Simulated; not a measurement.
# A MgS/LiCl heterostructure: alignment and tunnelling, part 3 of 5

Aim: the band alignment of MgS/LiCl and what a thin layer of the second crystal passes. The lead is MgS rock salt(001) and the layer set into it LiCl rock salt(001), on a common net of side 3.698 Å (+0.0 % and +1.6 % against typed lattice constants near PBE's). Layer spacings come from each crystal relaxed along the normal on that net, and the joins take the mean spacing. The first steps treat the bulk crystals alone. r2SCAN has lattice constants of its own, so the true strain differs.

r2SCAN DFT, plane waves, PAW files (the session's first sound run).

So far, slowest decay in the lead, at its filling level (Å⁻¹): step 6 (T(E) of the stack, stack MgS 7 / LiCl 1, barrier thickness …) 0.266.

The structure was built from a prototype and need not be the compound's stable phase.

### 7. T(E) of the stack, stack MgS 7 / LiCl 2, barrier thickness 5.07 Å

Level of this step: r2SCAN DFT, plane waves, PAW files; ballistic transmission by layer matching, the first crystal as both leads.

System of this step: MgS (7) / LiCl (2). The cell holds 18 atoms: 7 S, 7 Mg, 2 Cl and 2 Li. Its edges and angles: a = 3.698 Å, b = 3.698 Å, c = 23.330 Å, α = 85.5°, β = 85.5°, γ = 90.0°. Regions: 0: MgS, 14 atoms (7 S and 7 Mg); 1: LiCl, 4 atoms (2 Cl and 2 Li). The structure's axis is c.

A thicker layer on the same net, with the same lead.

input.yaml reads:

```yaml
crystal:
  lattice:
    - [3.698, 0.0, 0.0]
    - [0.0, 3.698, 0.0]
    - [1.849, 1.849, 23.1826190871]
  atoms:
    - { symbol: S, position: [0.0, 0.0, 0.0] }
    - { symbol: Mg, position: [0.5, 0.5, 0.0] }
    - { symbol: S, position: [0.444070419, 0.444070419, 0.111859162] }
    - { symbol: Mg, position: [-0.055929581, -0.055929581, 0.111859162] }
    - { symbol: S, position: [-0.111859162, -0.111859162, 0.223718324] }
    - { symbol: Mg, position: [0.388140838, 0.388140838, 0.223718324] }
    - { symbol: S, position: [0.332211257, 0.332211257, 0.3355774861] }
    - { symbol: Mg, position: [-0.167788743, -0.167788743, 0.3355774861] }
    - { symbol: S, position: [-0.223718324, -0.223718324, 0.4474366481] }
    - { symbol: Mg, position: [0.276281676, 0.276281676, 0.4474366481] }
    - { symbol: S, position: [0.2203520949, 0.2203520949, 0.5592958101] }
    - { symbol: Mg, position: [-0.2796479051, -0.2796479051, 0.5592958101] }
    - { symbol: S, position: [-0.3355774861, -0.3355774861, 0.6711549721] }
    - { symbol: Mg, position: [0.1644225139, 0.1644225139, 0.6711549721] }
    - { symbol: Cl, position: [0.1093344902, 0.1093344902, 0.7813310196] }
    - { symbol: Li, position: [-0.3906655098, -0.3906655098, 0.7813310196] }
    - { symbol: Cl, position: [-0.4449119763, -0.4449119763, 0.8898239525] }
    - { symbol: Li, position: [0.0550880237, 0.0550880237, 0.8898239525] }
kpoints:
  mp_grid: { grid: [8, 8, 1] }
scf:
  occupations: { method: fixed }
  max_iter: 120
hamiltonian:
  xc: r2scan
output:
  eigenvalues: true
  transmission:
    leads: [[6, 8]]
    kpoints: [[0.0, 0.0]]
    e_range: [-1.5, 5.4]
    de: 0.09
  write_potential: true
  write_density: true
  volumetric_format: npy
  elf: true
```

The run is started by

```sh
> dft run input.yaml --threads 4 --pin off --max-ram 10240MiB --backend cpu --events-out ev --progress --plain --runs-dir out
```

Numbers of over 12 decimals in the logs are rounded to 6 here.

Log:

```text
Warning: crystal.symmetry: narrowed to the stabiliser of the k-point mesh — unitary ops 16 → 4; excluded 12 operations that carry a point of the 8×8×1 mesh (shift [0, 0, 0]) off the mesh (the run samples exactly the mesh kpoints.mp_grid names, as under crystal.symmetry.detect: false, and its converged state has the mesh's symmetry, not the crystal's; ε∞, the Born charges and the force constants of a linear response (`dielectric:` by the response, `phonons.method: dfpt`) are averaged over those of the crystal's operations that the state keeps within a tolerance, where `mesh_tensors`, `unaveraged_element` or `gamma_mean_max_change_ev_ang2` stands beside them; [rest of the remark cut]
[...]
Crystal: 18 atoms, lattice volume = 317.027 Å³
Basis set: ecut = 500 eV, 8057 PW (Γ), exchange–correlation on 108×108×720 points (64 copies of the dense FFT grid, shifted against one another)
Bands: 84, of which v1, the nominal top of the filled ones, is band 66 counted from 1 (65 counted from 0)
Symmetry: 4 space group operations
k-points: 21 of 64
[...]
SCF iter   1: F=—  HF=-22434.039633 eV  |F-HF|=—  |Δ(HF+E_count)|=         —  Δρ=6.37e-3  dr2=5.40e-2  dr2_τ=5.38e-2  ethr=1.77e-3  ⟨swp⟩=4.5  Hψ=5689  notcnv=0  defer=295
[...]
SCF iter   7: F=-22434.395919 eV  HF=-22434.395919 eV  |F-HF|=7.51e-9  |Δ(HF+E_count)|=   3.45e-8  Δρ=1.74e-6  dr2=2.11e-8  dr2_τ=4.28e-10  ethr=7.58e-11  ⟨swp⟩=18.7  Hψ=9665  notcnv=0
SCF 1 converged in 7 iterations: F = -22434.395919 eV  dr2 = 2.11e-8
[...]
transmission: 4 of 33 steps passed
transmission: 12 of 33 steps passed
[...]
transmission: 33 of 33 steps passed
SCF converged after 7 iterations
Free energy (F): -22434.395919 eV
[...]
Internal energy: -22434.395919 eV  (E = F + TS)
E sigma→0 (E₀):  -22434.395919 eV
Fermi energy:    5.534002 eV
[...]
--- Band table (eV; the first three rows and the last of 21) ---
  k-point 0: bands = [... 62 lower, 5.3026, 5.3701, 5.5340, 5.5340, 9.1689, 9.5820, 9.9599, 10.4016, ... 14 higher]
  k-point 1: bands = [... 62 lower, 5.3033, 5.3089, 5.4075, 5.5149, 9.5777, 9.9528, 10.4121, 10.7797, ... 14 higher]
  k-point 2: bands = [... 62 lower, 5.1177, 5.1631, 5.2799, 5.4349, 10.2317, 10.5388, 10.9158, 11.1174, ... 14 higher]
  k-point 20: bands = [... 62 lower, 3.7983, 3.8120, 3.9222, 3.9836, 9.1315, 9.3516, 9.4735, 10.0702, ... 14 higher]
--- Transmission ---
  basis      : 145 plane waves across, 33 finite elements along
  points     : 1, as listed
[...]
channels       : 0.000000e0 a spin
[...]
slowest decay  : 0.2709 /Å at (0.0000, 0.0000)
  junction   : crystal 0 to crystal 0, 8.38 to 28.97 Å
    transmission   : 0.000000e0 a spin
[...]
```

It took 23 s on 4 threads of Arm Neoverse V2, shared host; peak memory 1.8 GiB; 87 s of CPU time.

This step gave:

```
free energy                      : -22434.3959 eV
Fermi energy                     : 5.534 eV
gap on the k-mesh                : 3.597 eV
potential step in the lower lead : 1.2 meV
```

One spin. The transmission, mean over the listed wavevectors by energy, zero at the highest filled level on the SCF mesh:

| energy (eV) | transmission, mean over the listed wavevectors |
| --- | --- |
| -1.50 | 0.0404 |
| -1.23 | 0.0400 |
| -1.05 | 0.0378 |
| -0.78 | 0.0323 |
| -0.60 | 0.0274 |
| -0.33 | 0.0182 |
| -0.06 | 0.00599 |
| 0.03 | 0.00116 |
| 0.12 | 0 |
| 0.39 | 0 |
| 0.66 | 0 |
| 0.84 | 0 |
| 1.11 | 0 |
| 1.29 | 0 |
| 1.56 | 0 |
| 1.83 | 0 |
| 2.01 | 0 |
| 2.28 | 0 |
| 2.55 | 0 |
| 2.73 | 0 |
| 3.00 | 0 |
| 3.18 | 0 |
| 3.45 | 0 |
| 3.72 | 2.0e-5 |
| 3.90 | 1.4e-4 |
| 4.17 | 0.00283 |
| 4.44 | 0.0991 |
| 4.62 | 0.986 |
| 4.71 | 0.988 |
| 4.89 | 0.840 |
| 5.07 | 0.770 |
| 5.34 | 0.751 |

ELF in the ca plane at fractional y = 0.109, with atoms of Cl and Li within 0.2 Å of it. It is the smooth field of the valence electrons, not physical close to the nuclei.

Values, 6 rows by 16 columns, each cell a mean:
```
0.06 0.09 0.43 0.64 0.17 0.54 0.55 0.11 0.07 0.13 0.75 0.83 0.26 0.21 0.29 0.82
0.18 0.13 0.45 0.67 0.17 0.12 0.11 0.08 0.17 0.06 0.24 0.37 0.05 0.05 0.10 0.66
0.75 0.52 0.23 0.39 0.17 0.57 0.45 0.09 0.15 0.06 0.13 0.11 0.02 0.08 0.04 0.16
0.84 0.75 0.12 0.11 0.34 0.83 0.79 0.21 0.10 0.12 0.68 0.68 0.11 0.05 0.06 0.38
0.84 0.74 0.13 0.17 0.41 0.73 0.77 0.35 0.37 0.30 0.80 0.79 0.32 0.21 0.23 0.80
0.59 0.47 0.17 0.16 0.29 0.82 0.82 0.29 0.33 0.30 0.75 0.71 0.39 0.84 0.37 0.78
```
Columns run along c (16.0 Å, from fractional 0.31 to 1.00 of the cell), rows up along a (3.7 Å). Atoms in or near the plane, at fractional coordinates: Cl at (0.78, 0.11), Li at (0.89, 0.06).

Valence density in the ca plane at fractional y = 0.109, with atoms of Cl and Li within 0.2 Å of it. It is the smooth field of the valence electrons, not physical close to the nuclei.

Values in units of 1e0 e/Å³, 6 rows by 16 columns, each cell a mean:
```
0.9 0.2 0.6 0.1 0.4 0.7 0.2 0.1 0.1 0.1 0.2 0.1 0.1 0.2 0.1 0.1
0.4 0.1 0.1 0.1 0.3 0.5 0.1 0.1 0.1 0.1 0.2 0.1 0.1 0.1 0.1 0.1
0.1 0.1 0.2 0.1 0.1 0.2 0.1 0.3 0.3 0.1 0.2 0.1 0.2 0.2 0.1 0.1
0.1 0.1 0.2 0.2 0.1 0.1 0.1 0.5 0.5 0.1 0.4 0.1 0.5 0.8 0.2 0.3
0.5 0.1 0.2 0.1 0.1 0.2 0.1 0.5 0.5 0.1 0.6 0.2 0.8 1.0 0.3 7.2
0.9 0.2 0.4 0.1 0.3 0.5 0.1 0.2 0.2 0.1 0.2 0.1 0.5 0.8 0.2 4.0
```
Columns run along c (16.0 Å, from fractional 0.00 to 0.69 of the cell), rows up along a (3.7 Å).

Electrostatic potential energy in the ca plane at fractional y = 0.109, with atoms of Cl and Li within 0.2 Å of it. With pseudopotentials it is smooth inside the atoms' cores, unlike the true potential.

Ten even steps from '0' (-28 eV) to '9' (10 eV), each cell a mean:
```
01798631479986568999888999999999999999999876
36899765689997578999878899999999999999999998
89999887889998889999888999999999999999999999
99999999999999899999988999999999999999999999
99999999999998889999988999988889999999999999
99999999999998888999866899876678998657999877
99999999999998888999855799863258985102798632
68999988999999889999877899863257984000688400
14899876789999899999988999986678996101698400
01698743579998789999988999998889998656898731
```
Columns run along c (16.0 Å, from fractional 0.00 to 0.69 of the cell; values clipped at the 3rd and 97th percentile), rows up along a (3.7 Å).

At the listed wavevectors the lead's channels close after +0.03 eV and open again at +3.54 eV (grid energies). At +3.74 eV, 0.2 eV over the upper of these grid energies, the mean transmission is 2.7e-5, and at -0.17 eV it is 0.011. In the worse lead the potential repeats within 1.2 meV, which the program lets pass.

### 8. T(E) of the stack, stack MgS 7 / LiCl 3, barrier thickness 7.58 Å

System of this step: MgS (7) / LiCl (3). The cell holds 20 atoms: 7 S, 7 Mg, 3 Cl and 3 Li. Cell: a = 3.698 Å, b = 3.698 Å, c = 25.698 Å, α = 90.0°, β = 90.0°, γ = 90.0°. Regions: 0: MgS, 14 atoms (7 S and 7 Mg); 1: LiCl, 6 atoms (3 Cl and 3 Li). The structure's axis is c.

A thicker layer on the same net, with the same lead.

input.yaml reads:

```yaml
crystal:
  lattice:
    - [3.698, 0.0, 0.0]
    - [0.0, 3.698, 0.0]
    - [0.0, 0.0, 25.6977694245]
  atoms:
    - { symbol: S, position: [0.0, 0.0, 0.0] }
    - { symbol: Mg, position: [0.5, 0.5, 0.0] }
    - { symbol: S, position: [0.5, 0.5, 0.1009110286] }
    - { symbol: Mg, position: [0.0, 0.0, 0.1009110286] }
    - { symbol: S, position: [0.0, 0.0, 0.2018220571] }
    - { symbol: Mg, position: [0.5, 0.5, 0.2018220571] }
    - { symbol: S, position: [0.5, 0.5, 0.3027330857] }
    - { symbol: Mg, position: [0.0, 0.0, 0.3027330857] }
    - { symbol: S, position: [0.0, 0.0, 0.4036441143] }
    - { symbol: Mg, position: [0.5, 0.5, 0.4036441143] }
    - { symbol: S, position: [0.5, 0.5, 0.5045551429] }
    - { symbol: Mg, position: [0.0, 0.0, 0.5045551429] }
    - { symbol: S, position: [0.0, 0.0, 0.6054661714] }
    - { symbol: Mg, position: [0.5, 0.5, 0.6054661714] }
    - { symbol: Cl, position: [0.5, 0.5, 0.704858819] }
    - { symbol: Li, position: [0.0, 0.0, 0.704858819] }
    - { symbol: Cl, position: [0.0, 0.0, 0.8027330857] }
    - { symbol: Li, position: [0.5, 0.5, 0.8027330857] }
    - { symbol: Cl, position: [0.5, 0.5, 0.9006073524] }
    - { symbol: Li, position: [0.0, 0.0, 0.9006073524] }
kpoints:
  mp_grid: { grid: [8, 8, 1] }
scf:
  occupations: { method: fixed }
  max_iter: 120
hamiltonian:
  xc: r2scan
output:
  eigenvalues: true
  transmission:
    leads: [[6, 8]]
    kpoints: [[0.0, 0.0]]
    e_range: [-1.5, 5.4]
    de: 0.09
  write_potential: true
  write_density: true
  volumetric_format: npy
```

Log:

```text
[...]
Crystal: 20 atoms, lattice volume = 351.422 Å³
Basis set: ecut = 500 eV, 8973 PW (Γ), exchange–correlation on 108×108×768 points (64 copies of the dense FFT grid, shifted against one another)
Bands: 91, of which v1, the nominal top of the filled ones, is band 71 counted from 1 (70 counted from 0)
Symmetry: 16 space group operations
[...]
k-points: 15 of 64
[...]
k-point 14: bands = [... 67 lower, 3.6390, 3.6390, 3.7550, 3.8163, 8.9561, 9.1833, 9.3197, 9.9041, ... 16 higher]
--- Transmission ---
  basis      : 145 plane waves across, 37 finite elements along
  points     : 1, as listed
[...]
channels       : 0.000000e0 a spin
[...]
slowest decay  : 0.2709 /Å at (0.0000, 0.0000)
  junction   : crystal 0 to crystal 0, 8.38 to 31.48 Å
    transmission   : 0.000000e0 a spin
[...]
[key lines of the parts left out:]
SCF converged after 7 iterations
Free energy (F): -23727.181563 eV
Fermi energy:    5.365329 eV
```

It took 21 s on 4 threads; peak memory 1.8 GiB; 81 s of CPU time.

At the listed wavevectors the lead's channels close after +0.03 eV and open again at +3.54 eV (grid energies). At +3.74 eV, 0.2 eV over the upper of these grid energies, the mean transmission is 3.7e-4, and at -0.17 eV it is 6.5e-4. In the worse lead the potential repeats within 1.1 meV, which the program lets pass.

### 9. Transmission through the layer, stack MgS 7 / LiCl 4, barrier thickness 10.1 Å

System of this step: MgS (7) / LiCl (4). The cell holds 22 atoms: 7 S, 7 Mg, 4 Cl and 4 Li. Its edges and angles: a = 3.698 Å, b = 3.698 Å, c = 28.334 Å, α = 86.3°, β = 86.3°, γ = 90.0°. Regions: 0: MgS, 14 atoms (7 S and 7 Mg); 1: LiCl, 8 atoms (4 Cl and 4 Li). The structure's axis is c.

A thicker layer on the same net, with the same lead.

input.yaml reads:

```yaml
crystal:
  lattice:
    - [3.698, 0.0, 0.0]
    - [0.0, 3.698, 0.0]
    - [1.849, 1.849, 28.212919762]
  atoms:
    - { symbol: S, position: [0.0, 0.0, 0.0] }
    - { symbol: Mg, position: [0.5, 0.5, 0.0] }
    - { symbol: S, position: [0.4540425386, 0.4540425386, 0.0919149229] }
    - { symbol: Mg, position: [-0.0459574614, -0.0459574614, 0.0919149229] }
    - { symbol: S, position: [-0.0919149229, -0.0919149229, 0.1838298458] }
    - { symbol: Mg, position: [0.4080850771, 0.4080850771, 0.1838298458] }
    - { symbol: S, position: [0.3621276157, 0.3621276157, 0.2757447687] }
    - { symbol: Mg, position: [-0.1378723843, -0.1378723843, 0.2757447687] }
    - { symbol: S, position: [-0.1838298458, -0.1838298458, 0.3676596916] }
    - { symbol: Mg, position: [0.3161701542, 0.3161701542, 0.3676596916] }
    - { symbol: S, position: [0.2702126928, 0.2702126928, 0.4595746145] }
    - { symbol: Mg, position: [-0.2297873072, -0.2297873072, 0.4595746145] }
    - { symbol: S, position: [-0.2757447687, -0.2757447687, 0.5514895374] }
    - { symbol: Mg, position: [0.2242552313, 0.2242552313, 0.5514895374] }
    - { symbol: Cl, position: [0.1789892794, 0.1789892794, 0.6420214413] }
    - { symbol: Li, position: [-0.3210107206, -0.3210107206, 0.6420214413] }
    - { symbol: Cl, position: [-0.3655851631, -0.3655851631, 0.7311703262] }
    - { symbol: Li, position: [0.1344148369, 0.1344148369, 0.7311703262] }
    - { symbol: Cl, position: [0.0898403944, 0.0898403944, 0.8203192112] }
    - { symbol: Li, position: [-0.4101596056, -0.4101596056, 0.8203192112] }
    - { symbol: Cl, position: [-0.454734048, -0.454734048, 0.9094680961] }
    - { symbol: Li, position: [0.045265952, 0.045265952, 0.9094680961] }
kpoints:
  mp_grid: { grid: [8, 8, 1] }
scf:
  occupations: { method: fixed }
  max_iter: 120
hamiltonian:
  xc: r2scan
output:
  eigenvalues: true
  transmission:
    leads: [[6, 8]]
    kpoints: [[0.0, 0.0]]
    e_range: [-1.5, 5.4]
    de: 0.09
  write_potential: true
  write_density: true
  volumetric_format: npy
```

Log:

```text
[...]
Crystal: 22 atoms, lattice volume = 385.817 Å³
Basis set: ecut = 500 eV, 9827 PW (Γ), exchange–correlation on 108×108×864 points (64 copies of the dense FFT grid, shifted against one another)
Bands: 98, of which v1, the nominal top of the filled ones, is band 76 counted from 1 (75 counted from 0)
Symmetry: 4 space group operations
k-points: 21 of 64
[...]
k-point 20: bands = [... 72 lower, 3.4989, 3.4998, 3.6171, 3.6784, 8.8246, 9.0459, 9.1648, 9.7632, ... 18 higher]
--- Transmission ---
  basis      : 145 plane waves across, 40 finite elements along
  points     : 1, as listed
[...]
channels       : 0.000000e0 a spin
[...]
slowest decay  : 0.2709 /Å at (0.0000, 0.0000)
  junction   : crystal 0 to crystal 0, 8.38 to 34.00 Å
    transmission   : 0.000000e0 a spin
[...]
[key lines of the parts left out:]
SCF converged after 7 iterations
Free energy (F): -25019.968141 eV
Fermi energy:    5.227341 eV
```

Run time: 32 s. Hardware: 4 threads; peak memory 2.2 GiB.

One spin. Table of transmission, mean over the listed wavevectors by energy, zero at the highest filled level on the SCF mesh:

| energy (eV) | transmission, mean over the listed wavevectors |
| --- | --- |
| -1.50 | 4.3e-4 |
| -1.23 | 2.9e-4 |
| -1.05 | 2.3e-4 |
| -0.78 | 1.6e-4 |
| -0.60 | 1.2e-4 |
| -0.33 | 7.1e-5 |
| -0.06 | 2.1e-5 |
| 0.03 | 3.2e-6 |
| 0.12 | 0 |
| 0.39 | 0 |
| 0.66 | 0 |
| 0.84 | 0 |
| 1.11 | 0 |
| 1.29 | 0 |
| 1.56 | 0 |
| 1.83 | 0 |
| 2.01 | 0 |
| 2.28 | 0 |
| 2.55 | 0 |
| 2.73 | 0 |
| 3.00 | 0 |
| 3.18 | 0 |
| 3.45 | 0 |
| 3.72 | 5.1e-5 |
| 3.90 | 2.5e-4 |
| 4.17 | 0.00297 |
| 4.44 | 0.128 |
| 4.62 | 0.943 |
| 4.89 | 0.785 |
| 5.07 | 0.910 |
| 5.34 | 0.990 |

At the listed wavevectors the lead's channels close after +0.03 eV and open again at +3.54 eV (grid energies). At +3.74 eV, 0.2 eV over the upper of these grid energies, the mean transmission is 6.5e-5, and at -0.17 eV it is 4.1e-5. In the worse lead the potential repeats within 1.2 meV, which the program lets pass.

### 10. Transmission through the layer, stack MgS 7 / LiCl 5, barrier thickness 12.61 Å

System of this step: MgS (7) / LiCl (5). The cell holds 24 atoms: 7 S, 7 Mg, 5 Cl and 5 Li. Cell: a = 3.698 Å, b = 3.698 Å, c = 30.728 Å, α = 90.0°, β = 90.0°, γ = 90.0°. Regions: 0: MgS, 14 atoms (7 S and 7 Mg); 1: LiCl, 10 atoms (5 Cl and 5 Li). The structure's axis is c.

A thicker layer on the same net, with the same lead.

input.yaml reads:

```yaml
crystal:
  lattice:
    - [3.698, 0.0, 0.0]
    - [0.0, 3.698, 0.0]
    - [0.0, 0.0, 30.7280700994]
  atoms:
    - { symbol: S, position: [0.0, 0.0, 0.0] }
    - { symbol: Mg, position: [0.5, 0.5, 0.0] }
    - { symbol: S, position: [0.5, 0.5, 0.0843915136] }
    - { symbol: Mg, position: [0.0, 0.0, 0.0843915136] }
    - { symbol: S, position: [0.0, 0.0, 0.1687830271] }
    - { symbol: Mg, position: [0.5, 0.5, 0.1687830271] }
    - { symbol: S, position: [0.5, 0.5, 0.2531745407] }
    - { symbol: Mg, position: [0.0, 0.0, 0.2531745407] }
    - { symbol: S, position: [0.0, 0.0, 0.3375660543] }
    - { symbol: Mg, position: [0.5, 0.5, 0.3375660543] }
    - { symbol: S, position: [0.5, 0.5, 0.4219575678] }
    - { symbol: Mg, position: [0.0, 0.0, 0.4219575678] }
    - { symbol: S, position: [0.0, 0.0, 0.5063490814] }
    - { symbol: Mg, position: [0.5, 0.5, 0.5063490814] }
    - { symbol: Cl, position: [0.5, 0.5, 0.5894707787] }
    - { symbol: Li, position: [0.0, 0.0, 0.5894707787] }
    - { symbol: Cl, position: [0.0, 0.0, 0.6713226597] }
    - { symbol: Li, position: [0.5, 0.5, 0.6713226597] }
    - { symbol: Cl, position: [0.5, 0.5, 0.7531745407] }
    - { symbol: Li, position: [0.0, 0.0, 0.7531745407] }
    - { symbol: Cl, position: [0.0, 0.0, 0.8350264217] }
    - { symbol: Li, position: [0.5, 0.5, 0.8350264217] }
    - { symbol: Cl, position: [0.5, 0.5, 0.9168783027] }
    - { symbol: Li, position: [0.0, 0.0, 0.9168783027] }
kpoints:
  mp_grid: { grid: [8, 8, 1] }
scf:
  occupations: { method: fixed }
  max_iter: 120
hamiltonian:
  xc: r2scan
output:
  eigenvalues: true
  dos: { projected: true, e_range: [-5, 7], de: 0.05 }
  transmission:
    leads: [[6, 8]]
    kpoints: [[0.0, 0.0]]
    e_range: [-1.5, 5.4]
    de: 0.09
  write_potential: true
  write_density: true
  volumetric_format: npy
checkpoint:
  write: b5.run
  compress: false
  write_wavefunctions: false
```

Log:

```text
[...]
Crystal: 24 atoms, lattice volume = 420.213 Å³
Basis set: ecut = 500 eV, 10705 PW (Γ), exchange–correlation on 108×108×900 points (64 copies of the dense FFT grid, shifted against one another)
Bands: 105, of which v1, the nominal top of the filled ones, is band 81 counted from 1 (80 counted from 0)
Symmetry: 16 space group operations
[...]
k-points: 15 of 64
[...]
k-point 14: bands = [... 77 lower, 3.3842, 3.3842, 3.5018, 3.5631, 8.7091, 8.9306, 9.0503, 9.6482, ... 20 higher]
--- Transmission ---
  basis      : 145 plane waves across, 45 finite elements along
  points     : 1, as listed
[...]
channels       : 0.000000e0 a spin
[...]
slowest decay  : 0.2709 /Å at (0.0000, 0.0000)
  junction   : crystal 0 to crystal 0, 8.38 to 36.51 Å
    transmission   : 0.000000e0 a spin
[...]
[key lines of the parts left out:]
SCF converged after 7 iterations
Free energy (F): -26312.754661 eV
Fermi energy:    5.112041 eV
```

It took 29 s on 4 threads; peak memory 2.3 GiB; 1.8 min of CPU time.

One spin. The transmission, mean over the listed wavevectors by energy, zero at the highest filled level on the SCF mesh:

| energy (eV) | transmission, mean over the listed wavevectors |
| --- | --- |
| -1.5000 | 4.5e-5 |
| -1.2300 | 2.6e-5 |
| -0.9600 | 1.6e-5 |
| -0.7800 | 1.2e-5 |
| -0.5100 | 7.2e-6 |
| -0.2400 | 3.6e-6 |
| 0.0300 | 2.0e-7 |
| 0.2100 | 0 |
| 0.4800 | 0 |
| 0.7500 | 0 |
| 1.0200 | 0 |
| 1.2900 | 0 |
| 1.4700 | 0 |
| 1.7400 | 0 |
| 2.0100 | 0 |
| 2.2800 | 0 |
| 2.4600 | 0 |
| 2.7300 | 0 |
| 3.0000 | 0 |
| 3.2700 | 0 |
| 3.5400 | 9.4e-7 |
| 3.7200 | 1.2e-5 |
| 3.9900 | 1.7e-4 |
| 4.2600 | 0.00399 |
| 4.5300 | 0.810 |
| 4.6200 | 0.956 |
| 4.7100 | 0.775 |
| 4.9800 | 0.991 |
| 5.2500 | 0.835 |

At the listed wavevectors the lead's channels close after +0.03 eV and open again at +3.54 eV (grid energies). At +3.74 eV, 0.2 eV over the upper of these grid energies, the mean transmission is 1.6e-5, and at -0.17 eV it is 2.7e-6. In the worse lead the potential repeats within 1.2 meV, which the program lets pass.

(Part 3 of 5 ends here.)

[Logs are printed without paths, hosts, clocks, repeated set-up lines and the standing remarks that a program may print on its own settings, such as how far it seeks lower states.]

[Hosts, paths, dates, database ids (printed as entryN), source tags and the programs' standing remarks are cut or masked in the printed files.]
